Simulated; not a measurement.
## 2H-WSTe monolayer in a perpendicular field

Wanted: the out-of-plane response of the 2H-WSTe monolayer. A positive field points along +c.

Calculated with an electronic-structure code; plane-wave DFT, PBE-D3(BJ), built-in PAW.

Most raw output is cut from this account.

### Step 1. Set-up

The cell holds 3 atoms: 1 Te, 1 W and 1 S. Its edges and angles: a = 3.365 Å, b = 3.365 Å, c = 38.414 Å, α = 90.0°, β = 90.0°, γ = 120.0°. Vacuum lies along c.

### Step 2. Relaxation

The starting cell is a guess, so the in-plane lattice and the atoms are relaxed first, with the slab cut off from its images along the normal.

Input file input.yaml:

```yaml
crystal:
  lattice:
    - [3.365, 0.0, 0.0]
    - [-1.6825, 2.9141754837, 0.0]
    - [0.0, 0.0, 38.4136501903]
  atoms:
    - { symbol: Te, position: [0.3333333333, 0.6666666667, 0.4516623626] }
    - { symbol: W, position: [0.0, 0.0, 0.5062296511] }
    - { symbol: S, position: [0.3333333333, 0.6666666667, 0.5483376374] }
  periodic: [true, true, false]
kpoints:
  mp_grid: { grid: [12, 12, 1] }
hamiltonian:
  xc: pbe
  dispersion: d3bj
scf:
  occupations: { method: fermi_dirac, width: 0.05 }
  convergence: { dr2_threshold: 1.0e-09 }
relax:
  f_tol: 0.004
  max_steps: 90
  cell: {}
output:
  write_potential: true
  write_density: true
  volumetric_format: npy
```

Command:

```
> dft run input.yaml --threads 2 --pin off --max-ram 3072MiB --backend cpu --events-out ev --progress --plain --runs-dir out
```

Run time: 60 s. Hardware: 2 threads of Arm Neoverse V1, shared host; peak memory 0.6 GiB.

Step by step:

| step | energy less that of the first step (eV) | largest force component (eV/Å) | volume (Å³) |
| --- | --- | --- | --- |
| 1 | 0.0000 | 2.1632 | 376.69 |
| 2 | -0.3799 | 0.8004 | 372.98 |
| 3 | -0.3979 | 0.1129 | 369.49 |
| 4 | -0.3988 | 0.0111 | 368.72 |
| 5 | -0.3988 | 0.0003 | 368.82 |
| 6* | -0.3985 | 0.0003 | 368.82 |

Relaxation steps marked * repeat the geometry before them on a plane-wave basis chosen anew for their cell, so energy and pressure can jump there.

The run keeps the 6 symmetry operations that it works with, so distortions that break them were not tested.

| cell as run | before | after | change |
| --- | --- | --- | --- |
| a (Å) | 3.365 | 3.330 | -1.1 % |
| b (Å) | 3.365 | 3.330 | -1.1 % |

The atoms that moved most (Å, along periodic axes as changes of fractional coordinates times the final cell, across vacuum about the mean position):

| atom | dx | dy | dz | length |
| --- | --- | --- | --- | --- |
| Te1 | 0.000 | 0.000 | 0.162 | 0.162 |
| S3 | 0.000 | 0.000 | -0.146 | 0.146 |
| W2 | 0.000 | 0.000 | -0.016 | 0.016 |

Final coordinates:

```xyz
3
Lattice="3.3296 0.0000 0.0000 -1.6648 2.8836 0.0000 0.0000 0.0000 38.4137" Properties=species:S:1:pos:R:3
Te    0.0000    1.9224   17.5116
W     0.0000    0.0000   19.4302
S     0.0000    1.9224   20.9180
```

The lattice constant a goes from 3.365 to 3.330 Å.

### Step 3. Atoms held, field 0

A sawtooth potential applies the field, turning back in the middle of the vacuum. With the dipole correction the typed value is the field outside the slab. The induced dipole is small, so the SCF threshold is tight.

The cell differs from the one that the last finished run ended in (c 38.414 → 21.406 Å).

Input file input.yaml:

```yaml
crystal:
  lattice:
    - [3.3296476472, 0.0, 0.0]
    - [-1.6648238236, 2.8835594481, 0.0]
    - [0.0, 0.0, 21.4064315113]
  atoms:
    - { symbol: Te, position: [0.3333333333, 0.6666666667, 0.4204343912] }
    - { symbol: W, position: [0.0, 0.0, 0.5100651197] }
    - { symbol: S, position: [0.3333333333, 0.6666666667, 0.5795656088] }
kpoints:
  mp_grid: { grid: [18, 18, 1] }
  band_path:
    path: [[0, 0, 0], [0.5, 0, 0], [0.33333333, 0.33333333, 0], [0, 0, 0]]
    npoints: 16
hamiltonian:
  xc: pbe
  dispersion: d3bj
scf:
  occupations: { method: fermi_dirac, width: 0.02585 }
  convergence: { dr2_threshold: 1.0e-10 }
efield:
  axis: 3
  dipole_correction: true
  ramp_position: 0.97
  ramp_width: 0.06
  amplitude: 0
output:
  dos: { projected: true, e_range: [-6, 5] }
  bader: true
  write_potential: true
  write_density: true
  volumetric_format: npy
  elf: true
```

It took 28 s on 2 threads; peak memory 0.51 GiB; 56 s of CPU time.

This step gave:

```
gap on the k-mesh                  : 1.347 eV
dipole along the normal            : -0.07601 e·Å
gap along the path                 : 1.324 eV
smallest direct gap along the path : 1.671 eV
step between the vacuum levels     : 1.432 eV
ionisation energy, upper face      : 5.757 eV
electron affinity, upper face      : 4.433 eV
ionisation energy, lower face      : 4.324 eV
gap, the smaller of path and mesh  : 1.324 eV
```

Running mean over a fixed 2.5 Å (it still follows the layers) of the planar mean; the ramp of the sawtooth is left out. The electron's electrostatic potential energy less the Fermi level by z:

| z (Å) | electron's electrostatic potential energy less the Fermi level (eV) |
| --- | --- |
| 2.97 | 3.66 |
| 3.42 | 3.66 |
| 3.87 | 3.66 |
| 4.16 | 3.66 |
| 4.61 | 3.66 |
| 5.05 | 3.66 |
| 5.50 | 3.64 |
| 5.95 | 3.60 |
| 6.24 | 3.51 |
| 6.69 | 3.12 |
| 7.14 | 1.90 |
| 7.58 | 0.559 |
| 8.03 | -0.370 |
| 8.47 | -1.93 |
| 8.77 | -2.95 |
| 9.22 | -4.70 |
| 9.66 | -6.77 |
| 10.11 | -8.71 |
| 10.55 | -10.0 |
| 10.85 | -10.4 |
| 11.30 | -10.7 |
| 11.74 | -10.1 |
| 12.19 | -7.20 |
| 12.64 | -3.83 |
| 12.93 | -2.10 |
| 13.38 | 0.167 |
| 13.82 | 2.42 |
| 14.27 | 4.20 |
| 14.72 | 4.88 |
| 15.16 | 5.04 |
| 15.46 | 5.07 |
| 15.91 | 5.09 |
| 16.35 | 5.09 |
| 16.80 | 5.09 |
| 17.24 | 5.10 |
| 17.54 | 5.10 |
| 17.99 | 5.10 |
| 18.43 | 5.10 |

The density of states has structure finer than the step of the table below, so its rows give means over 0.25 eV, whole bins alone (the curve runs from -6 to 2.66 eV). Peaks (eV: height): -5.860: 10.2, -4.810: 7.54, -4.680: 9.29, -2.860: 7.78, -1.200: 9.50, 1.610: 8.85, 1.830: 9.56.

Table of density of states by energy, zero at the Fermi level of the run, which the smearing sets inside the gap; means over each step:

| energy (eV) | density of states (states/eV a cell) |
| --- | --- |
| -5.75 | 3.56 |
| -5.50 | 0.973 |
| -5.25 | 2.04 |
| -5.00 | 0.849 |
| -4.75 | 4.80 |
| -4.50 | 0.798 |
| -4.25 | 2.07 |
| -4.00 | 3.85 |
| -3.75 | 2.88 |
| -3.50 | 2.78 |
| -3.25 | 1.85 |
| -3.00 | 0.692 |
| -2.75 | 4.60 |
| -2.50 | 3.22 |
| -2.25 | 1.35 |
| -2.00 | 1.64 |
| -1.75 | 2.18 |
| -1.50 | 0.856 |
| -1.25 | 4.14 |
| -1.00 | 2.45 |
| -0.75 | 0.681 |
| -0.50 | 0 |
| -0.25 | 0 |
| 0.00 | 0 |
| 0.25 | 0 |
| 0.50 | 0 |
| 0.75 | 1.86 |
| 1.00 | 3.40 |
| 1.25 | 1.63 |
| 1.50 | 2.08 |
| 1.75 | 5.22 |
| 2.00 | 2.65 |
| 2.25 | 2.18 |
| 2.50 | 2.86 |

Projected DOS per atom over height of the atomic layer and energy from the Fermi level. Layers: Te W S from below.

Values in states/eV, 22 rows by 3 columns, each cell a mean:
```
0.31 1.40 0.63
0.37 1.59 0.85
0.62 2.64 0.36
0.35 1.02 0.14
0.69 1.79 0.22
0.01 0.03 0.00
0.00 0.00 0.00
0.00 0.00 0.00
0.01 0.30 0.20
0.71 2.23 0.77
0.29 0.63 0.20
0.54 1.21 0.29
0.63 0.56 0.35
1.91 0.92 1.23
0.51 0.29 0.25
0.53 1.00 0.92
0.60 1.20 1.41
0.66 0.65 1.08
0.94 1.10 1.44
0.38 0.45 0.57
0.48 0.35 0.41
0.82 1.04 1.29
```
Columns: height of the atomic layer (Å) from 9 to 12.4 (not evenly spaced); rows upwards: energy from the Fermi level (eV) from -5.96 to 2.59.

The electronic bands at the labelled points (eV, zero at the Fermi level of the run, which the smearing sets inside the gap):

| point | band 15 | band 16 | band 17 | band 18 | band 19 | band 20 | band 21 | band 22 |
| --- | --- | --- | --- | --- | --- | --- | --- | --- |
| Γ | -3.43 | -1.50 | -1.50 | -0.66 | 2.10 | 2.10 | 2.95 | 3.14 |
| halfway | -3.45 | -2.65 | -1.73 | -1.39 | 0.93 | 1.77 | 2.34 | 3.28 |
| M | -3.85 | -2.87 | -1.59 | -1.31 | 1.48 | 1.63 | 2.59 | 3.58 |
| halfway | -4.09 | -3.32 | -2.80 | -1.04 | 1.19 | 1.96 | 2.57 | 3.03 |
| K | -4.31 | -4.13 | -2.87 | -0.92 | 0.75 | 1.79 | 2.73 | 4.06 |
| halfway | -3.91 | -2.60 | -2.35 | -1.13 | 0.71 | 1.59 | 2.14 | 3.33 |
| Γ | -3.43 | -1.50 | -1.50 | -0.66 | 2.10 | 2.10 | 2.95 | 3.14 |

Electrostatic potential energy in the ca plane at fractional y = 0.667, with atoms of Te and S within 0.2 Å of it. With pseudopotentials it is smooth inside the atoms' cores, unlike the true potential.

Ten even steps from '0' (-26 eV) to '9' (6 eV), each cell a mean:
```
99999999999998878764346889999999999999999999
99999999999998888763246899999999999999999999
99999999999987667775557788999999999999999999
99999999999873333577776434799999999999999999
99999999999844885378873000489999999999999999
99999999999836998268871000289999999999999999
99999999999835997268872000289999999999999999
99999999999862553477775101689999999999999999
99999999999986435776567767899999999999999999
```
Columns run along c (16.0 Å, from fractional 0.17 to 0.92 of the cell; values clipped at the 3rd and 97th percentile), rows up along a (3.3 Å). Atoms in or near the plane, at fractional coordinates: Te at (0.42, 0.33), S at (0.58, 0.33).

Valence density in the ca plane at fractional y = 0.667, with atoms of Te and S within 0.2 Å of it. It is the smooth field of the valence electrons, not physical close to the nuclei.

Ten steps, logarithmic in the rise over the least value, from '0' (0 e/Å³) to '9' (14 e/Å³), each cell a mean:
```
00000000000011222223332211000000000000000000
00000000000001122223432111000000000000000000
00000000000012222223322222100000000000000000
00000000000123454322223443210000000000000000
00000000000135886422234444320000000000000000
00000000000237998422234424421000000000000000
00000000000236997422234434421000000000000000
00000000000124665322223444310000000000000000
00000000000012333222223332100000000000000000
```
Columns run along c (16.0 Å, from fractional 0.17 to 0.92 of the cell), rows up along a (3.3 Å). Atoms in or near the plane, at fractional coordinates: Te at (0.42, 0.33), S at (0.58, 0.33).

ELF in the ca plane at fractional y = 0.667, with atoms of Te and S within 0.2 Å of it. It is the smooth field of the valence electrons, not physical close to the nuclei.

Values, 5 rows by 16 columns, each cell a mean:
```
0.00 0.00 0.00 0.00 0.01 0.06 0.23 0.36 0.22 0.25 0.24 0.11 0.01 0.00 0.00 0.00
0.00 0.00 0.00 0.00 0.02 0.26 0.52 0.49 0.34 0.26 0.58 0.47 0.13 0.01 0.00 0.00
0.00 0.00 0.00 0.00 0.14 0.68 0.56 0.22 0.40 0.43 0.61 0.87 0.52 0.05 0.00 0.00
0.00 0.00 0.00 0.01 0.18 0.74 0.50 0.11 0.37 0.44 0.40 0.88 0.59 0.07 0.00 0.00
0.00 0.00 0.00 0.00 0.06 0.45 0.63 0.46 0.41 0.33 0.74 0.72 0.28 0.02 0.00 0.00
```
Columns run along c (16.0 Å, from fractional 0.09 to 0.84 of the cell), rows up along a (3.3 Å). Atoms in or near the plane, at fractional coordinates: Te at (0.42, 0.33), S at (0.58, 0.33).

The gap is 1.32 eV, with the valence edge 5.76 eV and the conduction edge 4.43 eV under the upper vacuum level. Spin-orbit coupling, left out in this run, matters for the bands of elements this heavy.

### Step 4. Single point, field 0.03 V/Å

input.yaml: that of step 3 with these lines changed.

```diff
@@ -25,6 +25,4 @@
   ramp_width: 0.06
-  amplitude: 0
+  amplitude: 0.03
 output:
-  dos: { projected: true, e_range: [-6, 5] }
-  bader: true
   write_potential: true
@@ -32,2 +30 @@
   volumetric_format: npy
-  elf: true
```

Wall time 20 s (2 threads); peak memory 0.5 GiB; 40 s of CPU time.

The dipole is -0.0669 e·Å, 0.00912 e·Å from its value without field, and the gap 1.318 eV.

### Step 5. Single point, field -0.03 V/Å

input.yaml: that of step 4 with these lines changed.

```diff
@@ -25,3 +25,3 @@
   ramp_width: 0.06
-  amplitude: 0.03
+  amplitude: -0.03
 output:
```

Wall time 21 s (2 threads); peak memory 0.5 GiB.

The dipole is -0.0851 e·Å, -0.00911 e·Å from its value without field, and the gap 1.329 eV.

### Step 6. Single point, field 0.15 V/Å

input.yaml: that of step 5 with these lines changed.

```diff
@@ -25,3 +25,3 @@
   ramp_width: 0.06
-  amplitude: -0.03
+  amplitude: 0.15
 output:
```

Run time: 20 s. Hardware: 2 threads; peak memory 0.5 GiB.

The dipole is -0.0304 e·Å, 0.0456 e·Å from its value without field, and the gap 1.297 eV.

### Step 7. Atoms held, field 0.25 V/Å

input.yaml: that of step 6 with these lines changed.

```diff
@@ -25,3 +25,3 @@
   ramp_width: 0.06
-  amplitude: 0.15
+  amplitude: 0.25
 output:
```

The job ended after 20 s (2 threads; peak memory 0.5 GiB; 39 s of CPU time).

The dipole is 6.2e-5 e·Å, 0.0761 e·Å from its value without field, and the gap 1.279 eV.

### Step 8. Atoms held, field -0.25 V/Å

input.yaml: that of step 7 with these lines changed.

```diff
@@ -25,4 +25,6 @@
   ramp_width: 0.06
-  amplitude: 0.25
+  amplitude: -0.25
 output:
+  dos: { projected: true, e_range: [-6, 5] }
+  bader: true
   write_potential: true
@@ -30 +32,2 @@
   volumetric_format: npy
+  elf: true
```

Elapsed: 30 s, on 2 threads; peak memory 0.5 GiB; 60 s of CPU time.

The dipole is -0.152 e·Å, -0.0759 e·Å from its value without field, and the gap 1.367 eV.

### Step 9. Response, atoms held

This step: plane-wave DFT, PBE-D3(BJ), built-in PAW; response to a field along the normal, atoms held.

The dipoles give the slope, and the difference of two potentials shows where the field is screened.

This step gave:

* equivalent conductor thickness p/(ε₀AE): 5.727 Å
* distance between the outer atoms: 3.406 Å

Dipole of the cell against applied field:

| applied field (V/Å) | dipole of the cell (e·Å) |
| --- | --- |
| -0.250 | -0.152 |
| -0.030 | -0.0851 |
| 0.000 | -0.0760 |
| 0.030 | -0.0669 |
| 0.150 | -0.0304 |
| 0.250 | 6.2e-5 |

Local field over the applied field, running mean. From the potentials at -0.03 and 0.03 V/Å; running mean over 2.5 Å. Table of local field over applied field by z:

| z (Å) | local field over applied field |
| --- | --- |
| 4.5 | 0.997 |
| 5.0 | 0.991 |
| 5.5 | 0.975 |
| 6.0 | 0.936 |
| 6.5 | 0.851 |
| 7.0 | 0.709 |
| 7.5 | 0.538 |
| 8.0 | 0.364 |
| 8.5 | 0.204 |
| 9.0 | 0.0918 |
| 9.5 | 0.0486 |
| 10.0 | 0.0373 |
| 10.5 | 0.0338 |
| 11.0 | 0.0426 |
| 11.5 | 0.0658 |
| 12.0 | 0.107 |
| 12.5 | 0.206 |
| 13.0 | 0.360 |
| 13.5 | 0.535 |
| 14.0 | 0.705 |
| 14.5 | 0.849 |
| 15.0 | 0.937 |
| 15.5 | 0.976 |
| 16.0 | 0.992 |
| 16.5 | 0.997 |
| 17.0 | 0.999 |

Electrons, planar mean, per unit field. Table of induced electron density by z:

| z (Å) | induced electron density (e/Å³ per V/Å) |
| --- | --- |
| 4.01 | 4.4e-6 |
| 4.31 | 8.7e-6 |
| 4.76 | 2.4e-5 |
| 5.05 | 4.5e-5 |
| 5.50 | 1.2e-4 |
| 5.80 | 2.1e-4 |
| 6.24 | 5.0e-4 |
| 6.54 | 8.6e-4 |
| 6.84 | 0.00143 |
| 7.28 | 0.00268 |
| 7.58 | 0.00342 |
| 8.03 | 0.00288 |
| 8.32 | 0.00128 |
| 8.77 | 7.5e-4 |
| 9.07 | 6.3e-4 |
| 9.37 | 4.2e-4 |
| 9.81 | -1.5e-4 |
| 10.11 | -8.7e-4 |
| 10.55 | -3.0e-4 |
| 10.85 | 3.7e-4 |
| 11.30 | 3.1e-4 |
| 11.60 | 1.4e-4 |
| 12.04 | -7.8e-4 |
| 12.34 | -9.3e-4 |
| 12.64 | -9.8e-4 |
| 13.08 | -0.00302 |
| 13.38 | -0.00360 |
| 13.82 | -0.00250 |
| 14.12 | -0.00158 |
| 14.57 | -7.0e-4 |
| 14.87 | -3.9e-4 |
| 15.16 | -2.2e-4 |
| 15.61 | -8.5e-5 |
| 15.91 | -4.5e-5 |
| 16.35 | -1.7e-5 |
| 16.65 | -8.9e-6 |
| 17.10 | -3.3e-6 |
| 17.39 | -1.7e-6 |

The smaller of the gaps on the path and on the k-mesh, counted as 0 under 0.03 eV. The gap by applied field:

| applied field (V/Å) | gap (eV) |
| --- | --- |
| -0.250 | 1.37 |
| -0.030 | 1.33 |
| 0.000 | 1.32 |
| 0.030 | 1.32 |
| 0.150 | 1.30 |
| 0.250 | 1.28 |

By hand: between -0.03 and 0.03 V/Å the dipole changes by 0.01823 e·Å, a slope of 0.3039 e·Å²/V. A perfect conductor of thickness t has p = ε₀AEt, so t = 180.95 × 0.3039 / 9.601 = 5.73 Å (e/ε₀ = 180.95 V·Å, A in Å²).

The induced dipole is that of a conductor 5.73 Å thick.

### Step 10. The same run with other settings

This step: plane-wave DFT, PBE-D3(BJ), built-in PAW.

An input spoilt on purpose, to show how the run answers: it repeats the earlier run at 0.03 V/Å with basis.ENCUT to 400, and scf.max_iter set to 50.

input.yaml: that of step 8 with these lines changed.

```diff
@@ -20,2 +20,3 @@
   convergence: { dr2_threshold: 1.0e-10 }
+  max_iter: 50
 efield:
@@ -25,6 +26,4 @@
   ramp_width: 0.06
-  amplitude: -0.25
+  amplitude: 0.03
 output:
-  dos: { projected: true, e_range: [-6, 5] }
-  bader: true
   write_potential: true
@@ -32,2 +31,3 @@
   volumetric_format: npy
-  elf: true
+basis:
+  ENCUT: 400
```

Wall time 0.02 s (2 threads); peak memory 0.022 GiB.

The input was rejected at the start.

The program's message: “Error: YAML parse error: error: line 33 column 3: unknown field `ENCUT`, expected one of ecutwfc, ecutrho_ratio, smooth_cutoff_half_width, xc_grid, low_memory, fft_grid_basis, precision, gaussian, spl …”

The fault put into the input: a keyword of another program.

### Step 11. The same run with other settings: efield.amplitude = 0.1

Another changed input: it repeats the earlier run at 0.03 V/Å with efield.amplitude from 0.03 to 0.1.

input.yaml: that of step 10 with these lines changed.

```diff
@@ -20,3 +20,2 @@
   convergence: { dr2_threshold: 1.0e-10 }
-  max_iter: 50
 efield:
@@ -26,3 +25,3 @@
   ramp_width: 0.06
-  amplitude: 0.03
+  amplitude: 0.1
 output:
@@ -31,3 +30 @@
   volumetric_format: npy
-basis:
-  ENCUT: 400
```

It took 17 s on 2 threads; peak memory 0.5 GiB; 34 s of CPU time.

This step gave:

```yaml
gap_on_the_k_mesh: 1.329 eV
dipole_along_the_normal: -0.04560 e·Å
gap_along_the_path: 1.306 eV
smallest_direct_gap_along_the_path: 1.673 eV
gap_the_smaller_of_path_and_mesh: 1.306 eV
```

The electronic bands at the labelled points (eV, zero at the Fermi level of the run, which the smearing sets inside the gap):

| point | band 15 | band 16 | band 17 | band 18 | band 19 | band 20 | band 21 | band 22 |
| --- | --- | --- | --- | --- | --- | --- | --- | --- |
| Γ | -3.44 | -1.51 | -1.51 | -0.65 | 2.10 | 2.10 | 2.75 | 3.13 |
| halfway | -3.45 | -2.66 | -1.74 | -1.38 | 0.92 | 1.77 | 2.35 | 3.27 |
| M | -3.85 | -2.88 | -1.59 | -1.32 | 1.47 | 1.62 | 2.58 | 3.58 |
| halfway | -4.09 | -3.32 | -2.81 | -1.04 | 1.18 | 1.96 | 2.57 | 3.02 |
| K | -4.31 | -4.13 | -2.87 | -0.92 | 0.75 | 1.79 | 2.73 | 4.04 |
| halfway | -3.90 | -2.61 | -2.36 | -1.13 | 0.70 | 1.58 | 2.14 | 3.32 |
| Γ | -3.44 | -1.51 | -1.51 | -0.65 | 2.10 | 2.10 | 2.75 | 3.13 |

| quantity | this run | earlier run | difference |
| --- | --- | --- | --- |
| dipole along the normal (e·Å) | -0.04560 | -0.06689 | 0.021 |
| gap along the path (eV) | 1.306 | 1.318 | -0.012 |
| smallest direct gap along the path (eV) | 1.673 | 1.671 | 0.0014 |
| gap on the k-mesh (eV) | 1.329 | 1.342 | -0.012 |

The applied field differs, and the slope found earlier predicts a dipole of -0.0456 e·Å; this run gives -0.0456 e·Å, in line with it.

Besides the dipole, what moves beyond 0.01 in its unit (for the dipole 0.5 % and 5e-5 e·Å): gap on the k-mesh (-0.0124 eV) and gap along the path (-0.0123 eV).

### Step 12. Results

| Quantity | Value |
| --- | --- |
| gap without field | 1.32 eV |
| ionisation energy, upper face | 5.76 eV |
| electron affinity, upper face | 4.43 eV |
| step between the vacuum levels | 1.43 eV |
| equivalent conductor thickness, atoms held | 5.73 Å |

What this shows: The induced dipole equals that of a perfect conductor 5.73 Å thick, while the outer atoms lie 3.41 Å apart; an out-of-plane ε follows only once a thickness t is chosen, by 1 − 1/ε = 5.73 Å / t. The two faces differ: the vacuum level above lies 1.43 eV higher than the one below. The gap goes from 1.32 eV to 1.37 eV at -0.25 V/Å. Semilocal functionals give gaps that are too small, and excitons are not included. Spin-orbit coupling is left out, which matters for the bands of elements this heavy.

[Logs are printed without paths, hosts, clocks, repeated set-up lines and the standing remarks that a program may print on its own settings, such as how far it seeks lower states.]

[Hosts, paths, dates, database ids (printed as entryN), source tags and the programs' standing remarks are cut or masked in the printed files.]

[Maps of the electrostatic potential energy from the program leave out the sawtooth potential of an applied field or a dipole correction, so their vacuum need not be flat; planar profiles and work functions include it.]

[The density of states shown here was stored with 400 of the rows of the run's finer table, so its peaks can read low, often by over a quarter, or be missed, and its means over a window can be off by a tenth or more.]
